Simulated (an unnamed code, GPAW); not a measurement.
# Geometry or basis: what sets the conductance of propane-1,3-diamine between two Au chains

Wanted: T(E) of propane-1,3-diamine between two Au chains at a relaxed geometry in two programs, beside the unrelaxed structure.

Method: unnamed-code plane waves; relaxation of the junction with the lead ends held; PAW set soft_1, in the first sound run; inputs show where later runs differ, in GPAW 26.7.0 and the unnamed code.

**1. The structure**

The cell holds 27 atoms: 12 Au, 10 H, 2 N and 3 C. Its edges and angles: a = 9.949 Å, b = 9.000 Å, c = 36.994 Å, α = 90.0°, β = 90.0°, γ = 90.0°. Regions: left lead, 6 atoms (6 Au); channel, 15 atoms (10 H, 2 N and 3 C); right lead, 6 atoms (6 Au). Vacuum lies along a and b. The structure is stacked along c, and the current runs across the ab planes.

**2. Relaxing the atoms**

Transmission follows bond lengths closely, so the atoms between the held lead ends are relaxed first, from a slightly shaken start that lets symmetry break.

The input, input.yaml:

```yaml
crystal:
  lattice:
    - [9.9493827941, 0.0, 0.0]
    - [0.0, 9.0, 0.0]
    - [0.0, 0.0, 36.9935562245]
  atoms:
    - { symbol: Au, position: [0.5, 0.5, 0.0351412552] }
    - { symbol: Au, position: [0.5, 0.5, 0.1054237656] }
    - { symbol: Au, position: [0.5, 0.5, 0.175706276] }
    - { symbol: Au, position: [0.5, 0.5, 0.2459887864] }
    - { symbol: Au, position: [0.5037824907, 0.5025896734, 0.3170537691] }
    - { symbol: Au, position: [0.4967369482, 0.5028900579, 0.3864174369] }
    - { symbol: H, position: [0.3349334844, 0.4132702995, 0.4329368439] }
    - { symbol: H, position: [0.3316465114, 0.5888985328, 0.4323205524] }
    - { symbol: "N", position: [0.3916271089, 0.4995143001, 0.4336461736] }
    - { symbol: H, position: [0.5381597129, 0.4020190067, 0.4658443411] }
    - { symbol: H, position: [0.5452007694, 0.5937948629, 0.4653852716] }
    - { symbol: C, position: [0.4788717119, 0.5014427486, 0.4649388734] }
    - { symbol: H, position: [0.3278098401, 0.4051896388, 0.498144814] }
    - { symbol: H, position: [0.3273286632, 0.5930260666, 0.4998617528] }
    - { symbol: C, position: [0.3901448802, 0.5042446392, 0.5000463076] }
    - { symbol: C, position: [0.4818312331, 0.4965101269, 0.5343906064] }
    - { symbol: H, position: [0.5489675401, 0.5956707959, 0.5349025376] }
    - { symbol: H, position: [0.546130275, 0.4017549761, 0.5333477194] }
    - { symbol: "N", position: [0.3980283737, 0.49909867, 0.5671650229] }
    - { symbol: H, position: [0.3378536339, 0.5955789276, 0.5660304614] }
    - { symbol: H, position: [0.3381134822, 0.4118714434, 0.5667701161] }
    - { symbol: Au, position: [0.5018447153, 0.5004389767, 0.6139905895] }
    - { symbol: Au, position: [0.5011819842, 0.4981245899, 0.6838153243] }
    - { symbol: Au, position: [0.5, 0.5, 0.7540112136] }
    - { symbol: Au, position: [0.5, 0.5, 0.824293724] }
    - { symbol: Au, position: [0.5, 0.5, 0.8945762344] }
    - { symbol: Au, position: [0.5, 0.5, 0.9648587448] }
kpoints:
  mp_grid: { grid: [1, 1, 2] }
hamiltonian:
  xc: pbe
  pseudopotentials: { kind: paw, paw: { folder: soft_1 } }
scf:
  occupations: { method: fermi_dirac, width: 0.1 }
relax:
  f_tol: 0.03
  max_steps: 80
  constraints: [{ sites: [0, 1, 2, 3, 23, 24, 25, 26] }]
```

Run with:

```console
> dft run input.yaml --threads 4 --pin off --max-ram 8192MiB --backend cpu --events-out ev --progress --plain --runs-dir out
```

Numbers of over 12 decimals in the logs are rounded to 6 here.

What it wrote:

```text
Engine: dft, x86_64-unknown-linux-gnu
Pseudopotentials: kind: paw
Pseudopotential: Au, paw, valence charge 19, recommended cutoff 420 eV (normal), soft_1/Au.paw
Pseudopotential: H, paw, valence charge 1, recommended cutoff 420 eV (normal), soft_1/H.paw
Pseudopotential: N, paw, valence charge 5, recommended cutoff 420 eV (normal), soft_1/N.paw
Pseudopotential: C, paw, valence charge 4, recommended cutoff 420 eV (normal), soft_1/C.paw
Functional definition: PBE
  parameter kappa = 0.804
  parameter beta = 0.066725
  exchange = pbe_x(kappa = kappa, mu = beta*pi^2/3)
  correlation = pbe_c(beta = beta)
Crystal: 27 atoms, lattice volume = 3312.567 Å³
Basis set: ecut = 420 eV, 64757 PW (Γ), exchange–correlation on 144×128×500 points (8 copies of the dense FFT grid, shifted against one another)
Bands: 157, of which v1, the nominal top of the filled ones, is band 130 counted from 1 (129 counted from 0)
Symmetry: 1 space group operations
Space group: P1 (ITA 1), of the structure as read, at distance tolerance 1.5e-4 Å
k-points: 2
Non-local potential: Au, projectors of the file, l = 0: 3, l = 1: 2, l = 2: 2, l = 3: 1
Non-local potential: H, projectors of the file, l = 0: 2, l = 1: 1
Non-local potential: N, projectors of the file, l = 0: 2, l = 1: 2, l = 2: 1
Non-local potential: C, projectors of the file, l = 0: 2, l = 1: 2, l = 2: 1
PAW form: soft (Blöchl's): semilocal exchange-correlation on the pseudo side does not see the compensation charge
PAW one-centre angular grid: Au, 590 points (default); XC on 64 Gauss nodes
PAW one-centre angular grid: H, 110 points (default); XC on 64 Gauss nodes
PAW one-centre angular grid: N, 110 points (default); XC on 64 Gauss nodes
PAW one-centre angular grid: C, 110 points (default); XC on 64 Gauss nodes
Initial density: superposition of atomic densities (neutral atoms: chi_scale 0, normalization atom)
Initial wavefunctions: pseudopotential atomic-orbital guess
Functional: x = pbe(κ = 0.804, μ = 0.219515), c = pbe(β = 0.066725)
SCF iter   1: F=—  HF=-159487.994003 eV  |F-HF|=—  |Δ(HF+E_count)|=         —  Δρ=2.84e-2  dr2=2.89e1  ethr=3.10e-3  ⟨swp⟩=8.0  Hψ=1358  notcnv=0  defer=14
preconditioner: auto → LDOS  [insulator: Δε(μ)=0.546 eV  Ē_g=7.029 eV  σ=0.100 eV  W_gap=0.60  n_scr=316 (ndim 8)  ℏωp=8.1 eV  f_vac=0.784  D(μ)=15.15/eV (n_scr^D=38)  ε∞_Penn≈2.3  β→1.0]
SCF iter   2: F=—  HF=-159483.373178 eV  |F-HF|=—  |Δ(HF+E_count)|=    4.62e0  Δρ=2.12e-2  dr2=1.64e1  ethr=3.10e-3  ⟨swp⟩=5.0  Hψ=982  notcnv=0  defer=34
SCF iter   3: F=—  HF=-159479.023375 eV  |F-HF|=—  |Δ(HF+E_count)|=    4.35e0  Δρ=3.35e-3  dr2=4.81e-1  ethr=3.10e-3  ⟨swp⟩=5.0  Hψ=760  notcnv=0  defer=24
SCF iter   4: F=—  HF=-159478.956799 eV  |F-HF|=—  |Δ(HF+E_count)|=   6.66e-2  Δρ=1.51e-3  dr2=1.01e-1  ethr=1.85e-4  ⟨swp⟩=3.5  Hψ=811  notcnv=0  defer=29
SCF iter   5: F=—  HF=-159478.938402 eV  |F-HF|=—  |Δ(HF+E_count)|=   1.84e-2  Δρ=4.09e-4  dr2=7.62e-3  ethr=3.88e-5  ⟨swp⟩=2.0  Hψ=523  notcnv=0  defer=29
SCF iter   6: F=—  HF=-159478.942377 eV  |F-HF|=—  |Δ(HF+E_count)|=   3.98e-3  Δρ=1.70e-4  dr2=1.77e-3  ethr=2.93e-6  ⟨swp⟩=2.0  Hψ=487  notcnv=0  defer=29
SCF iter   7: F=—  HF=-159478.942770 eV  |F-HF|=—  |Δ(HF+E_count)|=   3.93e-4  Δρ=6.36e-5  dr2=2.72e-4  ethr=6.79e-7  ⟨swp⟩=2.0  Hψ=493  notcnv=0  defer=29
SCF iter   8: F=—  HF=-159478.942791 eV  |F-HF|=—  |Δ(HF+E_count)|=   2.14e-5  Δρ=2.84e-5  dr2=6.42e-5  ethr=1.05e-7  ⟨swp⟩=2.5  Hψ=436  notcnv=0  defer=29
SCF iter   9: F=—  HF=-159478.942806 eV  |F-HF|=—  |Δ(HF+E_count)|=   1.44e-5  Δρ=1.61e-5  dr2=2.33e-5  ethr=8.65e-9  ⟨swp⟩=4.0  Hψ=965  notcnv=0
SCF iter  10: F=-159478.942809 eV  HF=-159478.942811 eV  |F-HF|=2.12e-6  |Δ(HF+E_count)|=   5.70e-6  Δρ=8.39e-6  dr2=5.10e-6  ethr=8.65e-9  ⟨swp⟩=4.0  Hψ=920  notcnv=0
SCF 1 converged in 10 iterations: F = -159478.942809 eV  dr2 = 5.10e-6
  greatest PAW one-centre occupation: 1.000 electrons in one spin orbital (limit 2), on the Au atom at site 22 (counted from 0), in its partial waves of l = 0
relax step   1: F+E_penalty+E_count = -159478.94280912 eV  Δ(F+E_penalty+E_count) = +0.000e0 eV  max|allowed force component| = 3.466e0 eV/Å  Δτ_max = 0.0000 Å  (10 SCF iters, dr2 threshold 2.25e-5 eV, accepted)
Initial density: handed on by an earlier stage of this run
Initial wavefunctions: those handed on with the density
iter 1 solved again at ethr=1.40e-4 eV; its pass at ethr=3.10e-3 eV (dr2=3.65e-1 eV) is discarded
SCF iter   1: F=—  HF=-159479.733132 eV  |F-HF|=—  |Δ(HF+E_count)|=         —  Δρ=3.94e-3  dr2=4.75e-1  ethr=1.40e-4  ⟨swp⟩=2.0  Hψ=1089  notcnv=0  defer=29
eigensolver tolerance schedule calibrated: the retry pair's looser diagonalisation under-reported the residual by θ = 0.23 (0.17/decade); ethr = c·dr2/N_el runs at the constant in force after the calibration composes with the one it found (an armed cap, an earlier calibration), c = 3.4e-2
preconditioner: auto → LDOS  [metal: Δε(μ)=0.033 eV  Ē_g=6.685 eV  σ=0.100 eV  W_gap=0.08  n_scr=316 (ndim 8)  ℏωp=8.2 eV  f_vac=0.796  D(μ)=13.76/eV (n_scr^D=38)  β→1.0]
SCF iter   2: F=—  HF=-159479.707032 eV  |F-HF|=—  |Δ(HF+E_count)|=   2.61e-2  Δρ=2.06e-3  dr2=1.89e-1  ethr=6.15e-5  ⟨swp⟩=3.5  Hψ=750  notcnv=0  defer=29
SCF iter   3: F=—  HF=-159479.656320 eV  |F-HF|=—  |Δ(HF+E_count)|=   5.07e-2  Δρ=6.19e-4  dr2=2.63e-2  ethr=2.45e-5  ⟨swp⟩=3.0  Hψ=683  notcnv=0  defer=29
SCF iter   4: F=—  HF=-159479.651419 eV  |F-HF|=—  |Δ(HF+E_count)|=   4.90e-3  Δρ=1.70e-4  dr2=2.57e-3  ethr=3.41e-6  ⟨swp⟩=3.0  Hψ=536  notcnv=0  defer=29
SCF iter   5: F=—  HF=-159479.651548 eV  |F-HF|=—  |Δ(HF+E_count)|=   1.30e-4  Δρ=7.73e-5  dr2=6.93e-4  ethr=3.34e-7  ⟨swp⟩=2.0  Hψ=508  notcnv=0  defer=29
SCF iter   6: F=—  HF=-159479.651639 eV  |F-HF|=—  |Δ(HF+E_count)|=   9.10e-5  Δρ=4.54e-5  dr2=2.19e-4  ethr=8.99e-8  ⟨swp⟩=2.0  Hψ=433  notcnv=0  defer=29
SCF iter   7: F=-159479.651626 eV  HF=-159479.651646 eV  |F-HF|=2.01e-5  |Δ(HF+E_count)|=   6.33e-6  Δρ=2.05e-5  dr2=4.48e-5  ethr=1.30e-8  ⟨swp⟩=3.0  Hψ=1081  notcnv=0
SCF 2 converged in 7 iterations: F = -159479.651626 eV  dr2 = 4.48e-5
  greatest PAW one-centre occupation: 1.000 electrons in one spin orbital (limit 2), on the Au atom at site 2 (counted from 0), in its partial waves of l = 0
relax step   2: F+E_penalty+E_count = -159479.65162557 eV  Δ(F+E_penalty+E_count) = -7.088e-1 eV  max|allowed force component| = 1.119e0 eV/Å  Δτ_max = 0.1975 Å  (7 SCF iters, dr2 threshold 1.00e-4 eV, accepted)
SCF iter   1: F=—  HF=-159479.957777 eV  |F-HF|=—  |Δ(HF+E_count)|=         —  Δρ=3.24e-3  dr2=2.39e-1  ethr=1.49e-3  ⟨swp⟩=5.0  Hψ=699  notcnv=0  defer=26
[...]
relax step   5: F+E_penalty+E_count = -159480.33510104 eV  Δ(F+E_penalty+E_count) = -2.291e-1 eV  max|allowed force component| = 5.968e-1 eV/Å  Δτ_max = 0.1962 Å  (6 SCF iters, dr2 threshold 1.00e-4 eV, accepted)
relax step   6: F+E_penalty+E_count = -159480.49595724 eV  Δ(F+E_penalty+E_count) = -1.609e-1 eV  max|allowed force component| = 4.817e-1 eV/Å  Δτ_max = 0.1935 Å  (5 SCF iters, dr2 threshold 1.00e-4 eV, accepted)
relax step   7: F+E_penalty+E_count = -159480.59021153 eV  Δ(F+E_penalty+E_count) = -9.425e-2 eV  max|allowed force component| = 3.061e-1 eV/Å  Δτ_max = 0.1949 Å  (5 SCF iters, dr2 threshold 1.00e-4 eV, accepted)
relax step   8: F+E_penalty+E_count = -159480.63326744 eV  Δ(F+E_penalty+E_count) = -4.306e-2 eV  max|allowed force component| = 8.200e-2 eV/Å  Δτ_max = 0.2000 Å  (6 SCF iters, dr2 threshold 3.78e-5 eV, accepted)
relax step   9: F+E_penalty+E_count = -159480.62733357 eV  Δ(F+E_penalty+E_count) = +5.934e-3 eV  max|allowed force component| = 4.693e-1 eV/Å  Δτ_max = 0.1652 Å  (9 SCF iters, rejected (line search))
relax step  10: F+E_penalty+E_count = -159480.64141619 eV  Δ(F+E_penalty+E_count) = -8.149e-3 eV  max|allowed force component| = 4.510e-2 eV/Å  Δτ_max = 0.0795 Å  (8 SCF iters, accepted)
relax step  11: F+E_penalty+E_count = -159480.64550742 eV  Δ(F+E_penalty+E_count) = -4.091e-3 eV  max|allowed force component| = 4.950e-2 eV/Å  Δτ_max = 0.0733 Å  (9 SCF iters, accepted)
relax step  12: F+E_penalty+E_count = -159480.65018161 eV  Δ(F+E_penalty+E_count) = -4.674e-3 eV  max|allowed force component| = 3.594e-2 eV/Å  Δτ_max = 0.1142 Å  (8 SCF iters, accepted)
relax step  13: F+E_penalty+E_count = -159480.65493867 eV  Δ(F+E_penalty+E_count) = -4.757e-3 eV  max|allowed force component| = 7.461e-2 eV/Å  Δτ_max = 0.1955 Å  (10 SCF iters, accepted)
relax step  14: F+E_penalty+E_count = -159480.65948207 eV  Δ(F+E_penalty+E_count) = -4.543e-3 eV  max|allowed force component| = 8.116e-2 eV/Å  Δτ_max = 0.1424 Å  (7 SCF iters, dr2 threshold 2.93e-6 eV, accepted)
relax step  15: F+E_penalty+E_count = -159480.66165627 eV  Δ(F+E_penalty+E_count) = -2.174e-3 eV  max|allowed force component| = 5.901e-2 eV/Å  Δτ_max = 0.0852 Å  (6 SCF iters, dr2 threshold 6.59e-6 eV, accepted)
relax step  16: F+E_penalty+E_count = -159480.66252566 eV  Δ(F+E_penalty+E_count) = -8.694e-4 eV  max|allowed force component| = 4.925e-2 eV/Å  Δτ_max = 0.0638 Å  (7 SCF iters, dr2 threshold 1.84e-6 eV, accepted)
relax step  17: F+E_penalty+E_count = -159480.66328217 eV  Δ(F+E_penalty+E_count) = -7.565e-4 eV  max|allowed force component| = 2.638e-2 eV/Å  Δτ_max = 0.0167 Å  (6 SCF iters, dr2 threshold 1.28e-6 eV, accepted)
iter 1 solved again at ethr=9.38e-11 eV; its pass at ethr=3.10e-3 eV (dr2=2.44e-7 eV) is discarded
SCF iter   1: F=—  HF=-159480.663272 eV  |F-HF|=—  |Δ(HF+E_count)|=         —  Δρ=1.65e-6  dr2=2.43e-7  ethr=9.38e-11  ⟨swp⟩=1.5  Hψ=741  notcnv=0  defer=30
preconditioner: auto → LDOS  [insulator: Δε(μ)=0.274 eV  Ē_g=6.608 eV  σ=0.100 eV  W_gap=0.55  n_scr=316 (ndim 8)  ℏωp=8.2 eV  f_vac=0.794  D(μ)=10.23/eV (n_scr^D=24)  ε∞_Penn≈2.5  β→1.0]
SCF iter   2: F=-159480.663282 eV  HF=-159480.663282 eV  |F-HF|=4.18e-8  |Δ(HF+E_count)|=   1.06e-5  Δρ=8.94e-7  dr2=6.71e-8  ethr=3.85e-11  ⟨swp⟩=3.0  Hψ=1053  notcnv=0
SCF 18 converged in 2 iterations: F = -159480.663282 eV  dr2 = 6.71e-8
relax step  18: F+E_penalty+E_count = -159480.66328231 eV  Δ(F+E_penalty+E_count) = -1.364e-7 eV  max|allowed force component| = 2.638e-2 eV/Å  Δτ_max = 0.0000 Å  (2 SCF iters, accepted)
SCF converged after 2 iterations
Free energy (F): -159480.663282 eV
Harris-Foulkes:  -159480.663282 eV  (|F-HF|=4.18e-8)
Internal energy: -159480.302758 eV  (E = F + TS)
E sigma→0 (E₀):  -159480.483020 eV
Entropy (-TS):   -0.360524 eV (-13.353 meV/atom)
Fermi energy:    -3.598339 eV
--- Per-component energies (eV) ---
  E_band       = -7901.775088
  E_kinetic    = 7609.240578
  E_local      = -84450.569316  (includes V_loc(G=0)·N_el)
  E_nonlocal   = 1327.082776
  E_hartree    = 38005.611917
  E_xc         = -2909.043412
  E_vxc        = -3540.907671  (∫ρ·V_xc dr)
  E_paw        = -117357.421645  (= ΣΔE_a)
  E_vpaw       = -4857.863180  (= ΣTr[D̂ρ^β])
  E_aug_tail   = 0.010664  (compensation charges beyond the density's cutoff)
  E_ewald      = -1705.214321
  E_smearing   = -0.360524  (= −TS)
  E_closure    = -0.000000  (closes the sum)
  Σ components = -159480.663282   (vs F -159480.663282, Δ=0.00e0)
--- Forces (eV/Å), atoms counted from 1 ---
  atom   1  Au    -0.01326350     0.00069777     0.04074422
  atom   2  Au     0.00917985     0.00024662    -0.11625480
  atom   3  Au     0.09085136     0.00075138     0.26733146
  atom   4  Au    -0.08547008    -0.00211326     0.05322061
  atom   5  Au     0.00563518    -0.00266286    -0.02278957
  atom   6  Au    -0.01320189    -0.00257287     0.02638486
  atom   7  H      0.01306652     0.01284243    -0.00254541
  atom   8  H      0.00617233    -0.00998453    -0.00201250
  atom   9  N     -0.01463178     0.00234295    -0.01139104
  atom  10  H     -0.00863981     0.00398226     0.00381329
  atom  11  H     -0.00602359    -0.00845138     0.00138390
  atom  12  C      0.01913981    -0.00037291     0.01065253
  atom  13  H      0.00563377     0.00565986     0.00136773
  atom  14  H      0.00579766    -0.00604988    -0.00262219
  atom  15  C     -0.01939564     0.00018834    -0.00260113
  atom  16  C      0.02111597    -0.00084920    -0.00459320
  atom  17  H     -0.01190577    -0.00350736    -0.00386333
  atom  18  H     -0.00604623     0.01213431    -0.00341662
  atom  19  N     -0.00836078     0.00531093     0.00101357
  atom  20  H      0.01103206    -0.00935116     0.00238576
  atom  21  H      0.00046484     0.00309326     0.00145466
  atom  22  Au     0.00019382    -0.00298250     0.00478289
  atom  23  Au     0.00333243     0.00416824    -0.01004457
  atom  24  Au    -0.08810649     0.02129065    -0.04083522
  atom  25  Au     0.08765439    -0.02590462    -0.26716814
  atom  26  Au     0.00891842    -0.00050075     0.11632214
  atom  27  Au    -0.01307567     0.00260208    -0.04070794
  max |Σ_I F_I| component: 6.72e-5 eV/Å
--- Relaxed structure (18 steps of the walk, 17 accepted, 0 SCFs on fresh bases) ---
  F+E_penalty+E_count = -159480.66328231 eV   max|allowed force component| = 2.638e-2 eV/Å
  atoms:
    - { symbol: Au, position: [0.5, 0.5, 0.0351412552] }
    - { symbol: Au, position: [0.5, 0.5, 0.105424] }
    - { symbol: Au, position: [0.5, 0.5, 0.175706276] }
    - { symbol: Au, position: [0.5, 0.5, 0.2459887864] }
    - { symbol: Au, position: [0.611947, 0.502190, 0.310508] }
    - { symbol: Au, position: [0.528280, 0.499855, 0.375576] }
    - { symbol: H, position: [0.381099, 0.412288, 0.431288] }
    - { symbol: H, position: [0.389142, 0.593980, 0.431994] }
    - { symbol: N, position: [0.446933, 0.499797, 0.431688] }
    - { symbol: H, position: [0.591529, 0.391451, 0.463391] }
    - { symbol: H, position: [0.601001, 0.587220, 0.463986] }
    - { symbol: C, position: [0.530788, 0.493140, 0.464962] }
    - { symbol: H, position: [0.374928, 0.403527, 0.499530] }
    - { symbol: H, position: [0.386975, 0.599436, 0.500480] }
    - { symbol: C, position: [0.447251, 0.496495, 0.500031] }
    - { symbol: C, position: [0.530007, 0.487394, 0.535167] }
    - { symbol: H, position: [0.602781, 0.578922, 0.536765] }
    - { symbol: H, position: [0.587875, 0.383557, 0.536257] }
    - { symbol: N, position: [0.445669, 0.493738, 0.568365] }
    - { symbol: H, position: [0.390927, 0.590135, 0.568607] }
    - { symbol: H, position: [0.377085, 0.408896, 0.568079] }
    - { symbol: Au, position: [0.525708, 0.482280, 0.624465] }
    - { symbol: Au, position: [0.607620, 0.464356, 0.689621] }
    - { symbol: Au, position: [0.5, 0.5, 0.7540112136] }
    - { symbol: Au, position: [0.5, 0.5, 0.824293724] }
    - { symbol: Au, position: [0.5, 0.5, 0.8945762344] }
    - { symbol: Au, position: [0.5, 0.5, 0.964859] }
```

Wall time 3.1 min (4 threads of Intel Xeon Platinum 8375C at 2.90GHz (Ice Lake), shared host); peak memory 4.8 GiB; 12 min of CPU time.

Step by step:

| step | energy less that of the first step (eV) | largest force component (eV/Å) |
| --- | --- | --- |
| 1 | 0.0000 | 3.4657 |
| 2 | -0.7088 | 1.1194 |
| 3 | -0.9622 | 0.6964 |
| 4 | -1.1632 | 0.5126 |
| 5 | -1.3923 | 0.5968 |
| 6 | -1.5531 | 0.4817 |
| 7 | -1.6474 | 0.3061 |
| 8 | -1.6905 | 0.0820 |
| 9 | -1.6845 | 0.4693 |
| 10 | -1.6986 | 0.0451 |
| 11 | -1.7027 | 0.0495 |
| 12 | -1.7074 | 0.0359 |
| 13 | -1.7121 | 0.0746 |
| 14 | -1.7167 | 0.0812 |
| 15 | -1.7188 | 0.0590 |
| 16 | -1.7197 | 0.0492 |
| 17 | -1.7205 | 0.0264 |
| 18 | -1.7205 | 0.0264 |

Relaxation step 9 was tried and not accepted.

The atoms that moved most (Å):

| atom | dx | dy | dz | length |
| --- | --- | --- | --- | --- |
| Au23 | 1.059 | -0.304 | 0.215 | 1.122 |
| Au5 | 1.076 | -0.004 | -0.242 | 1.103 |
| H14 | 0.593 | 0.058 | 0.023 | 0.597 |
| H8 | 0.572 | 0.046 | -0.012 | 0.574 |
| C15 | 0.568 | -0.070 | -0.001 | 0.572 |
| H11 | 0.555 | -0.059 | -0.052 | 0.561 |
| H17 | 0.535 | -0.151 | 0.069 | 0.560 |
| N9 | 0.550 | 0.003 | -0.072 | 0.555 |

Numbers from this step:

- free energy: -159480.6633 eV
- smearing term TS: 0.3605 eV
- symmetry operations: 1

The relaxation lowered the energy of the cell by 1.72 eV.

(Continued in part 2 of 4.)

[Logs are printed without paths, hosts, clocks, repeated set-up lines and the standing remarks that a program may print on its own settings, such as how far it seeks lower states.]

[Hosts, paths, dates, database ids (printed as entryN), source tags and the programs' standing remarks are cut or masked in the printed files.]
